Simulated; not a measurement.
# Os-Pt-Os stack of (100) layers: lattice stability ahead of a resistivity run

Question: is the lattice of Os-Pt-Os stack of (100) layers stable, and if so, what are its coupling constant and resistivity?

Program: an electronic-structure code. Level of theory: DFT PBE, scalar-relativistic, plane waves, PAW; PAW set soft_1. Results are calculated unless marked as measured.

This is a report of a sequence of runs, with most program output left out.

## Step 1: Starting point

The cell holds 3 atoms: 2 Os and 1 Pt. Cell: a = 2.772 Å, b = 2.772 Å, c = 14.920 Å, α = 90.0°, β = 90.0°, γ = 90.0°. Vacuum lies along c.

## Step 2: Relaxation

Lattice constant and positions set the bands and the force constants, so the cell is relaxed first.

Input file input.yaml:

```yaml
crystal:
  lattice:
    - [2.77186, 0.0, 0.0]
    - [0.0, 2.77186, 0.0]
    - [0.0, 0.0, 14.92]
  atoms:
    - { symbol: Os, position: [0.0, 0.0, 0.36863271] }
    - { symbol: Pt, position: [0.5, 0.5, 0.5] }
    - { symbol: Os, position: [0.0, 0.0, 0.63136729] }
  periodic: [true, true, false]
kpoints:
  mp_grid: { grid: [10, 10, 1] }
hamiltonian:
  xc: pbe
  pseudopotentials: { kind: paw, paw: { folder: soft_1 } }
scf:
  occupations: { method: gaussian, width: 0.1 }
output:
  forces: true
  stress: true
  eigenvalues: true
  write_density: true
  write_potential: true
  elf: true
  volumetric_format: npy
relax:
  adjacent_minimum: "off"
  f_tol: 0.005
  max_steps: 80
  cell: { stress_2d_tol: 0.02 }
```

The run is started by

```sh
$ dft run input.yaml --threads 4 --pin off --max-ram 20480MiB --backend cpu --events-out ev --progress --plain --runs-dir out
```

Run time: 28 s. Hardware: 4 threads of Arm Neoverse V1, shared host; peak memory 0.62 GiB.

Step by step:

| step | energy less that of the first step (eV) | largest force component (eV/Å) | volume (Å³) |
| --- | --- | --- | --- |
| 1 | 0.0000 | 0.4857 | 243.10 |
| 2 | -0.2904 | 1.4945 | 219.70 |
| 3 | -0.4586 | 0.2893 | 219.62 |
| 4 | -0.4753 | 0.0836 | 215.98 |
| 5 | -0.4762 | 0.0043 | 216.46 |
| 6* | -0.4731 | 0.0053 | 216.46 |
| 7 | -0.4731 | 0.0000 | 216.45 |
| 8* | -0.4731 | 0.0000 | 216.45 |

Relaxation steps marked * repeat the geometry before them on a plane-wave basis chosen anew for their cell, so energy and pressure can jump there.

The run keeps the 16 symmetry operations that it works with, so distortions that break them were not tested.

| cell as run | before | after | change |
| --- | --- | --- | --- |
| a (Å) | 2.772 | 2.616 | -5.6 % |
| b (Å) | 2.772 | 2.616 | -5.6 % |

The atoms that moved most (Å, along periodic axes as changes of fractional coordinates times the final cell, across vacuum about the mean position):

| atom | dx | dy | dz | length |
| --- | --- | --- | --- | --- |
| Os1 | 0.000 | 0.000 | -0.106 | 0.106 |
| Os3 | 0.000 | 0.000 | 0.106 | 0.106 |

The relaxed structure:

```xyz
3
Lattice="2.6156 0.0000 0.0000 0.0000 2.6156 0.0000 0.0000 0.0000 31.6400" Properties=species:S:1:pos:R:3
Os    0.0000    0.0000    5.3940
Pt    1.3078    1.3078    7.4600
Os    0.0000    0.0000    9.5260
```

This step gave:

```yaml
metallic_on_mesh: yes
gap_on_the_k_mesh: 0 eV
```

Valence density in the ca plane at fractional y = 1.000, with atoms of Os within 0.2 Å of it. It is the smooth field of the valence electrons, not physical close to the nuclei.

Ten steps, logarithmic in the rise over the least value, from '0' (0.0 e/Å³) to '9' (8.5 e/Å³), each cell a mean:
```
00000000001258998632222479997420000000000000
00000000000236887433333357885310000000000000
00000000000134565333333345654210000000000000
00000000000123443333443334443210000000000000
00000000000123454333333334543210000000000000
00000000000135776433333346775310000000000000
00000000000247998532223468996410000000000000
00000000001258999632222479997420000000000000
```
Columns run along c (16.0 Å, from fractional 0.00 to 0.51 of the cell), rows up along a (2.6 Å). Atoms in or near the plane, at fractional coordinates: Os at (0.17, 0.00), Os at (0.30, 0.00).

Electrostatic potential energy in the ca plane at fractional y = 1.000, with atoms of Os within 0.2 Å of it. With pseudopotentials it is smooth inside the atoms' cores, unlike the true potential.

Values in eV, 5 rows by 16 columns, each cell a mean:
```
  0   0   0  -1 -21 -73 -24  -4 -14 -70 -34  -2   0   0   0   0
  0   0   0  -1  -8 -30 -10  -7  -8 -29 -12  -1   0   0   0   0
  0   0   0   0  -4 -12  -7  -9  -6 -12  -6  -1   0   0   0   0
  0   0   0  -1 -12 -47 -14  -6  -9 -46 -19  -1   0   0   0   0
  0   0   0  -1 -25 -78 -28  -4 -16 -75 -39  -2   0   0   0   0
```
Columns run along c (16.0 Å, from fractional 0.00 to 0.51 of the cell; values clipped at the 3rd and 97th percentile), rows up along a (2.6 Å). Atoms in or near the plane, at fractional coordinates: Os at (0.17, 0.00), Os at (0.30, 0.00).

ELF in the ca plane at fractional y = 1.000, with atoms of Os within 0.2 Å of it. It is the smooth field of the valence electrons, not physical close to the nuclei.

Values, 5 rows by 16 columns, each cell a mean:
```
0.00 0.00 0.02 0.12 0.35 0.57 0.36 0.19 0.30 0.56 0.42 0.15 0.03 0.00 0.00 0.00
0.00 0.00 0.02 0.14 0.32 0.43 0.28 0.27 0.27 0.41 0.35 0.19 0.03 0.00 0.00 0.00
0.00 0.00 0.02 0.16 0.42 0.38 0.29 0.29 0.28 0.35 0.43 0.22 0.03 0.00 0.00 0.00
0.00 0.00 0.02 0.13 0.30 0.51 0.29 0.24 0.27 0.49 0.34 0.17 0.03 0.00 0.00 0.00
0.00 0.00 0.02 0.12 0.39 0.54 0.39 0.17 0.32 0.54 0.47 0.15 0.03 0.00 0.00 0.00
```
Columns run along c (16.0 Å, from fractional 0.00 to 0.51 of the cell), rows up along a (2.6 Å). Atoms in or near the plane, at fractional coordinates: Os at (0.17, 0.00), Os at (0.30, 0.00).

## Step 3: Tight relaxation

No force is left; the cell is relaxed once more with another smearing and tight thresholds.

Input file input.yaml:

```yaml
crystal:
  lattice:
    - [2.615561927, 0.0, 0.0]
    - [0.0, 2.615561927, 0.0]
    - [0.0, 0.0, 31.6399998672]
  atoms:
    - { symbol: Os, position: [0.0, 0.0, 0.1704791667] }
    - { symbol: Pt, position: [0.5, 0.5, 0.2357774978] }
    - { symbol: Os, position: [0.0, 0.0, 0.301075829] }
  periodic: [true, true, false]
kpoints:
  mp_grid: { grid: [12, 12, 1] }
hamiltonian:
  xc: pbe
  pseudopotentials: { kind: paw, paw: { folder: soft_1 } }
scf:
  occupations: { method: methfessel_paxton, width: 0.2 }
output:
  forces: true
  stress: true
  eigenvalues: true
relax:
  adjacent_minimum: "off"
  f_tol: 0.001
  max_steps: 60
  cell: { stress_2d_tol: 0.002 }
```

Run time: 30 s. Hardware: 4 threads; peak memory 0.61 GiB.

The steps of the relaxation:

| step | energy less that of the first step (eV) | largest force component (eV/Å) | volume (Å³) |
| --- | --- | --- | --- |
| 1 | 0.0000 | 0.0928 | 216.45 |
| 2 | -0.0050 | 0.0415 | 214.22 |
| 3 | -0.0050 | 0.0300 | 213.94 |
| 4 | -0.0052 | 0.0004 | 214.25 |
| 5 | -0.0052 | 0.0000 | 214.23 |
| 6 | -0.0048 | 0.0001 | 214.23 |
| 7 | -0.0048 | 0.0000 | 214.23 |
| 8 | -0.0048 | 0.0000 | 214.23 |

The log counts 2 steps on a newly chosen plane-wave basis, not all of them marked here; energy and pressure can jump at such steps.

| cell as run | before | after | change |
| --- | --- | --- | --- |
| a (Å) | 2.616 | 2.602 | -0.5 % |
| b (Å) | 2.616 | 2.602 | -0.5 % |

The atoms that moved most (Å, along periodic axes as changes of fractional coordinates times the final cell, across vacuum about the mean position):

| atom | dx | dy | dz | length |
| --- | --- | --- | --- | --- |
| Os3 | 0.000 | 0.000 | 0.027 | 0.027 |
| Os1 | 0.000 | 0.000 | -0.027 | 0.027 |

The relaxed structure:

```xyz
3
Lattice="2.6021 0.0000 0.0000 0.0000 2.6021 0.0000 0.0000 0.0000 31.6400" Properties=species:S:1:pos:R:3
Os    0.0000    0.0000    5.3667
Pt    1.3011    1.3011    7.4600
Os    0.0000    0.0000    9.5533
```

## Step 4: Phonons: q 2×2×1, k 6×6×1

Before any scattering is computed, the phonons show whether the structure is a minimum.

Input file input.yaml:

```yaml
crystal:
  lattice:
    - [2.6021033554, 0.0, 0.0]
    - [0.0, 2.6021033554, 0.0]
    - [0.0, 0.0, 31.6399998672]
  atoms:
    - { symbol: Os, position: [0.0, 0.0, 0.1696164383] }
    - { symbol: Pt, position: [0.5, 0.5, 0.2357774978] }
    - { symbol: Os, position: [0.0, 0.0, 0.3019385574] }
  periodic: [true, true, false]
kpoints:
  mp_grid: { grid: [6, 6, 1] }
hamiltonian:
  xc: pbe
  pseudopotentials: { kind: paw, paw: { folder: soft_1 } }
scf:
  occupations: { method: methfessel_paxton, width: 0.2 }
output:
  eigenvalues: true
phonons:
  method: dfpt
  qmesh: [2, 2, 1]
  temperatures: { t_max: 1000, t_step: 50 }
  qpath:
    path: [[0.0, 0.0, 0.0], [0.0, 0.5, 0.0], [0.5, 0.5, 0.0], [0.0, 0.0, 0.0]]
    npoints: 10
```

It took 91 s on 4 threads; peak memory 0.84 GiB; 5.7 min of CPU time.

This step gave:

| Item | Value |
| --- | --- |
| share of imaginary modes in the plain interpolation between solved wavevectors | 0.5341 |
| highest frequency, solved or plainly interpolated | 229.7 cm⁻¹ |

Solved on the 2×2×1 mesh alone; all other wavevectors are interpolated. The phonon branches at the labelled points (cm⁻¹):

| point | branch 1 | branch 2 | branch 3 | branch 4 | branch 5 | branch 6 | branch 7 | branch 8 | branch 9 |
| --- | --- | --- | --- | --- | --- | --- | --- | --- | --- |
| Γ | 0 | 0 | 0 | 54 | 54 | 110 | 113 | 113 | 122 |
| halfway | -82 | -54 | -52 | -35 | 39 | 50 | 90 | 125 | 177 |
| X | -123 | -119 | -94 | -63 | -27 | -12 | 71 | 133 | 230 |
| halfway | -124 | -111 | -79 | -69 | -42 | -34 | 122 | 166 | 227 |
| M | -128 | -97 | -97 | -61 | -61 | 40 | 114 | 224 | 224 |
| halfway | -91 | -73 | -73 | -64 | -31 | -21 | 121 | 171 | 172 |
| Γ | 0 | 0 | 0 | 54 | 54 | 110 | 113 | 113 | 122 |

Lowest modes at the softest wavevector of the mesh. Modes at q = (0.500, 0.500, 0.000), with each element's share of the kinetic energy (negative means imaginary):

| mode | frequency (cm⁻¹) | Os % | Pt % |
| --- | --- | --- | --- |
| 1 | -127.8 | 100 | 0 |
| 2 | -97.0 | 100 | 0 |
| 3 | -97.0 | 100 | 0 |
| 4 | -60.6 | 100 | 0 |
| 5 | -60.6 | 100 | 0 |
| 6 | 40.3 | 100 | 0 |

Displacements in mode 1 (-127.8 cm⁻¹), the largest set to 1, in the home cell:
```
Os1  0.00  0.00  1.00
Pt2  0.00  0.00  0.00
Os3  0.00  0.00 -1.00
```

Displacements in mode 3 (-97.0 cm⁻¹), the largest set to 1, in the home cell:
```
Os1  1.00  0.18  0.00
Pt2  0.00 -0.01  0.00
Os3  1.00  0.18  0.00
```

Among the solved wavevectors the lowest mode, translations apart, is -128 cm⁻¹, imaginary.

## Step 5: Lattice stability: q 3×3×1, k 9×9×1

An imaginary mode on so few k-points may come from the sampling, so the phonons are repeated with another q and k mesh.

input.yaml: that of step 4 with these lines changed.

```diff
@@ -11,3 +11,3 @@
 kpoints:
-  mp_grid: { grid: [6, 6, 1] }
+  mp_grid: { grid: [9, 9, 1] }
 hamiltonian:
@@ -21,3 +21,3 @@
   method: dfpt
-  qmesh: [2, 2, 1]
+  qmesh: [3, 3, 1]
   temperatures: { t_max: 1000, t_step: 50 }
```

Wall time 3.8 min (4 threads); peak memory 1.5 GiB; 15 min of CPU time.

This step gave:

```
share of imaginary modes in the plain interpolation between solved wavevectors : 0.263
highest frequency, solved or plainly interpolated                              : 225.5 cm⁻¹
```

Solved on the 3×3×1 mesh alone; all other wavevectors are interpolated. The phonon branches at the labelled points (cm⁻¹):

| point | branch 1 | branch 2 | branch 3 | branch 4 | branch 5 | branch 6 | branch 7 | branch 8 | branch 9 |
| --- | --- | --- | --- | --- | --- | --- | --- | --- | --- |
| Γ | 0 | 0 | 0 | 58 | 58 | 106 | 117 | 117 | 131 |
| halfway | -52 | -46 | 48 | 58 | 88 | 90 | 101 | 123 | 175 |
| X | -95 | -56 | 34 | 49 | 79 | 93 | 100 | 127 | 226 |
| halfway | -93 | -55 | -32 | 11 | 108 | 116 | 124 | 165 | 222 |
| M | -89 | -89 | -20 | -20 | 94 | 133 | 142 | 218 | 218 |
| halfway | -75 | -74 | -26 | 62 | 100 | 111 | 124 | 168 | 173 |
| Γ | 0 | 0 | 0 | 58 | 58 | 106 | 117 | 117 | 131 |

Lowest modes at the softest wavevector of the mesh. Modes at q = (-0.333, -0.333, 0.000), with each element's share of the kinetic energy (negative means imaginary):

| mode | frequency (cm⁻¹) | Os % | Pt % |
| --- | --- | --- | --- |
| 1 | -86.1 | 100 | 0 |
| 2 | -69.3 | 100 | 0 |
| 3 | -66.0 | 97 | 3 |
| 4 | 60.6 | 65 | 35 |
| 5 | 105.9 | 50 | 50 |
| 6 | 119.9 | 84 | 16 |

Displacements in mode 1 (-86.1 cm⁻¹), the largest set to 1, in the home cell (x, y, z of the real part, then of the imaginary part):
```
Os1  1.00 -1.00  0.00  0.00  0.00  0.00
Pt2 -0.02  0.02  0.00 -0.03  0.03  0.00
Os3  1.00 -1.00  0.00  0.00  0.00  0.00
```

Displacements in mode 2 (-69.3 cm⁻¹), the largest set to 1, in the home cell:
```
Os1 -1.00  1.00  0.00
Pt2  0.00  0.00  0.00
Os3  1.00 -1.00  0.00
```

The modes has structure finer than the step of the table below, so its rows give means over 10 cm⁻¹, whole bins alone (the curve runs from -105 to 242 cm⁻¹). Peaks (cm⁻¹: height): Os -89.7: 0.0520, -63.5: 0.0382, -54.8: 0.0429, -33.0: 0.0259, 45.5: 0.0540, 102.2: 0.0813, 124.0: 0.0599; Pt -54.8: 0.0093, 100.0: 0.0306, 124.0: 0.0680, 167.6: 0.0142, 220.0: 0.0340.

Phonopy on the run's constants, 21x21x1 mesh, Gaussian sigma 2.5 cm⁻¹. Table of modes by wavenumber; means over each step; values in 1/cm⁻¹/cell:

| wavenumber (cm⁻¹) | Os | Pt |
| --- | --- | --- |
| -90 | 0.0430 | 1.9e-4 |
| -80 | 0.0255 | 1.6e-4 |
| -70 | 0.0305 | 6.9e-4 |
| -60 | 0.0342 | 0.00429 |
| -50 | 0.0323 | 0.00552 |
| -40 | 0.0171 | 0.00225 |
| -30 | 0.0179 | 0.00177 |
| -20 | 0.00651 | 0.00129 |
| -10 | 0.00507 | 0.00109 |
| 0 | 0.00199 | 4.6e-4 |
| 10 | 0.00729 | 4.6e-4 |
| 20 | 0.0116 | 0.00134 |
| 30 | 0.0184 | 0.00154 |
| 40 | 0.0333 | 0.00363 |
| 50 | 0.0428 | 0.00633 |
| 60 | 0.0278 | 0.00683 |
| 70 | 0.00398 | 9.1e-4 |
| 80 | 0.00578 | 0.00531 |
| 90 | 0.0289 | 0.0123 |
| 100 | 0.0702 | 0.0256 |
| 110 | 0.0394 | 0.0179 |
| 120 | 0.0462 | 0.0412 |
| 130 | 0.0319 | 0.0285 |
| 140 | 0.00758 | 0.00900 |
| 150 | 9.9e-4 | 0.0103 |
| 160 | 3.3e-4 | 0.00845 |
| 170 | 6.2e-4 | 0.0104 |
| 180 | 3.9e-4 | 0.0110 |
| 190 | 4.6e-4 | 0.0115 |
| 200 | 5.5e-4 | 0.0157 |
| 210 | 5.6e-4 | 0.0214 |
| 220 | 6.4e-4 | 0.0289 |
| 230 | 8.7e-5 | 0.00368 |

No LO-TO term; unit eigenvectors of the mass-weighted matrix. The modes at Γ (shares of kinetic energy by element, %):

| mode | frequency (cm⁻¹) | symmetry | Os % | Pt % |
| --- | --- | --- | --- | --- |
| 1 | 0.0 | unnamed | 66 | 34 |
| 2 | 0.0 | unnamed | 66 | 34 |
| 3 | 0.0 | unnamed | 66 | 34 |
| 4 | 58.4 | Eg | 100 | 0 |
| 5 | 58.4 | Eg | 100 | 0 |
| 6 | 105.9 | A1g | 100 | 0 |
| 7 | 116.7 | Eu | 34 | 66 |
| 8 | 116.7 | Eu | 34 | 66 |
| 9 | 130.6 | A2u | 34 | 66 |

Displacements in mode 5 (58.4 cm⁻¹), the largest set to 1:
```
Os1  1.00  0.15  0.00
Pt2  0.00  0.00  0.00
Os3 -1.00 -0.15  0.00
```

Displacements in mode 9 (130.6 cm⁻¹), the largest set to 1:
```
Os1  0.00  0.00 -0.51
Pt2  0.00  0.00  1.00
Os3  0.00  0.00 -0.51
```

Among the solved wavevectors the lowest mode, translations apart, is -86.1 cm⁻¹, imaginary.

## Step 6: Lattice stability: Fermi–Dirac smearing of 0.3 eV

The phonons are repeated on the same meshes with a wide Fermi–Dirac smearing, to see whether the soft mode comes from sharp features of the Fermi surface.

input.yaml: that of step 5 with these lines changed.

```diff
@@ -16,3 +16,3 @@
 scf:
-  occupations: { method: methfessel_paxton, width: 0.2 }
+  occupations: { method: fermi_dirac, width: 0.3 }
 output:
```

Wall time 4.2 min (4 threads); peak memory 1.6 GiB; 16 min of CPU time.

Numbers from this step:

```yaml
share_of_imaginary_modes_in_the_plain_interpolation_between_solved_wavevectors: 0.0464
highest_frequency_solved_or_plainly_interpolated: 233.1 cm⁻¹
```

Solved on the 3×3×1 mesh alone; all other wavevectors are interpolated. The phonon branches at the labelled points (cm⁻¹):

| point | branch 1 | branch 2 | branch 3 | branch 4 | branch 5 | branch 6 | branch 7 | branch 8 | branch 9 |
| --- | --- | --- | --- | --- | --- | --- | --- | --- | --- |
| Γ | 0 | 0 | 0 | 60 | 60 | 105 | 105 | 110 | 142 |
| halfway | -16 | 31 | 32 | 91 | 92 | 92 | 100 | 140 | 177 |
| X | -39 | -39 | 54 | 80 | 95 | 97 | 115 | 149 | 233 |
| halfway | 50 | 51 | 64 | 96 | 108 | 110 | 128 | 169 | 228 |
| M | 80 | 80 | 82 | 82 | 95 | 117 | 123 | 223 | 223 |
| halfway | 42 | 44 | 58 | 93 | 97 | 105 | 134 | 166 | 179 |
| Γ | 0 | 0 | 0 | 60 | 60 | 105 | 105 | 110 | 142 |

Lowest modes at the softest wavevector of the mesh. The modes at q = (-0.333, 0.000, 0.000) (shares of kinetic energy by element, %) (negative means imaginary):

| mode | frequency (cm⁻¹) | Os % | Pt % |
| --- | --- | --- | --- |
| 1 | -27.3 | 93 | 7 |
| 2 | -15.6 | 100 | 0 |
| 3 | 43.6 | 55 | 45 |
| 4 | 85.0 | 7 | 93 |
| 5 | 96.3 | 99 | 1 |
| 6 | 97.4 | 97 | 3 |

Displacements in mode 1 (-27.3 cm⁻¹), the largest set to 1, in the home cell (x, y, z of the real part, then of the imaginary part):
```
Os1  0.00  1.00  0.00  0.00  0.03  0.00
Pt2  0.00  0.20  0.00  0.00 -0.32  0.00
Os3  0.00  1.00  0.00  0.00  0.03  0.00
```

Displacements in mode 2 (-15.6 cm⁻¹), the largest set to 1, in the home cell:
```
Os1  0.00  1.00  0.00
Pt2  0.00  0.00  0.00
Os3  0.00 -1.00  0.00
```

Among the solved wavevectors the lowest mode, translations apart, is -27.3 cm⁻¹, imaginary.

Between step 5 and this run (occupations Fermi-Dirac and smearing width 0.3 eV) the value for the lowest on path moves from -95.3 cm⁻¹ to -39.3 cm⁻¹.

## Step 7: What came out

```json
{"phonon run of the rows without a label of their own": "PBE, q 3×3×1, k 9×9×1", "softest mode on the q mesh": "-86.1 cm⁻¹ at q = (-0.333, -0.333, 0)", "highest frequency, solved or plainly interpolated": "226 cm⁻¹"}
```

In words: The lattice is dynamically unstable at this level: a mode at q = (-0.333, -0.333, 0) is imaginary, 86.1i cm⁻¹, so no harmonic coupling constant or resistivity is defined for this structure. These meshes are coarse, and single modes of a metal can move by tens of cm⁻¹ with the k mesh. The coarser mesh found an imaginary mode at another wavevector, which this mesh lacks. Spin–orbit coupling, left out here, matters for Os and Pt. The structure was built by hand as an ordered model, and its stability against other phases was not tested.

[Logs are printed without paths, hosts, clocks, repeated set-up lines and the standing remarks that a program may print on its own settings, such as how far it seeks lower states.]

[Hosts, paths, dates, database ids (printed as entryN), source tags and the programs' standing remarks are cut or masked in the printed files.]
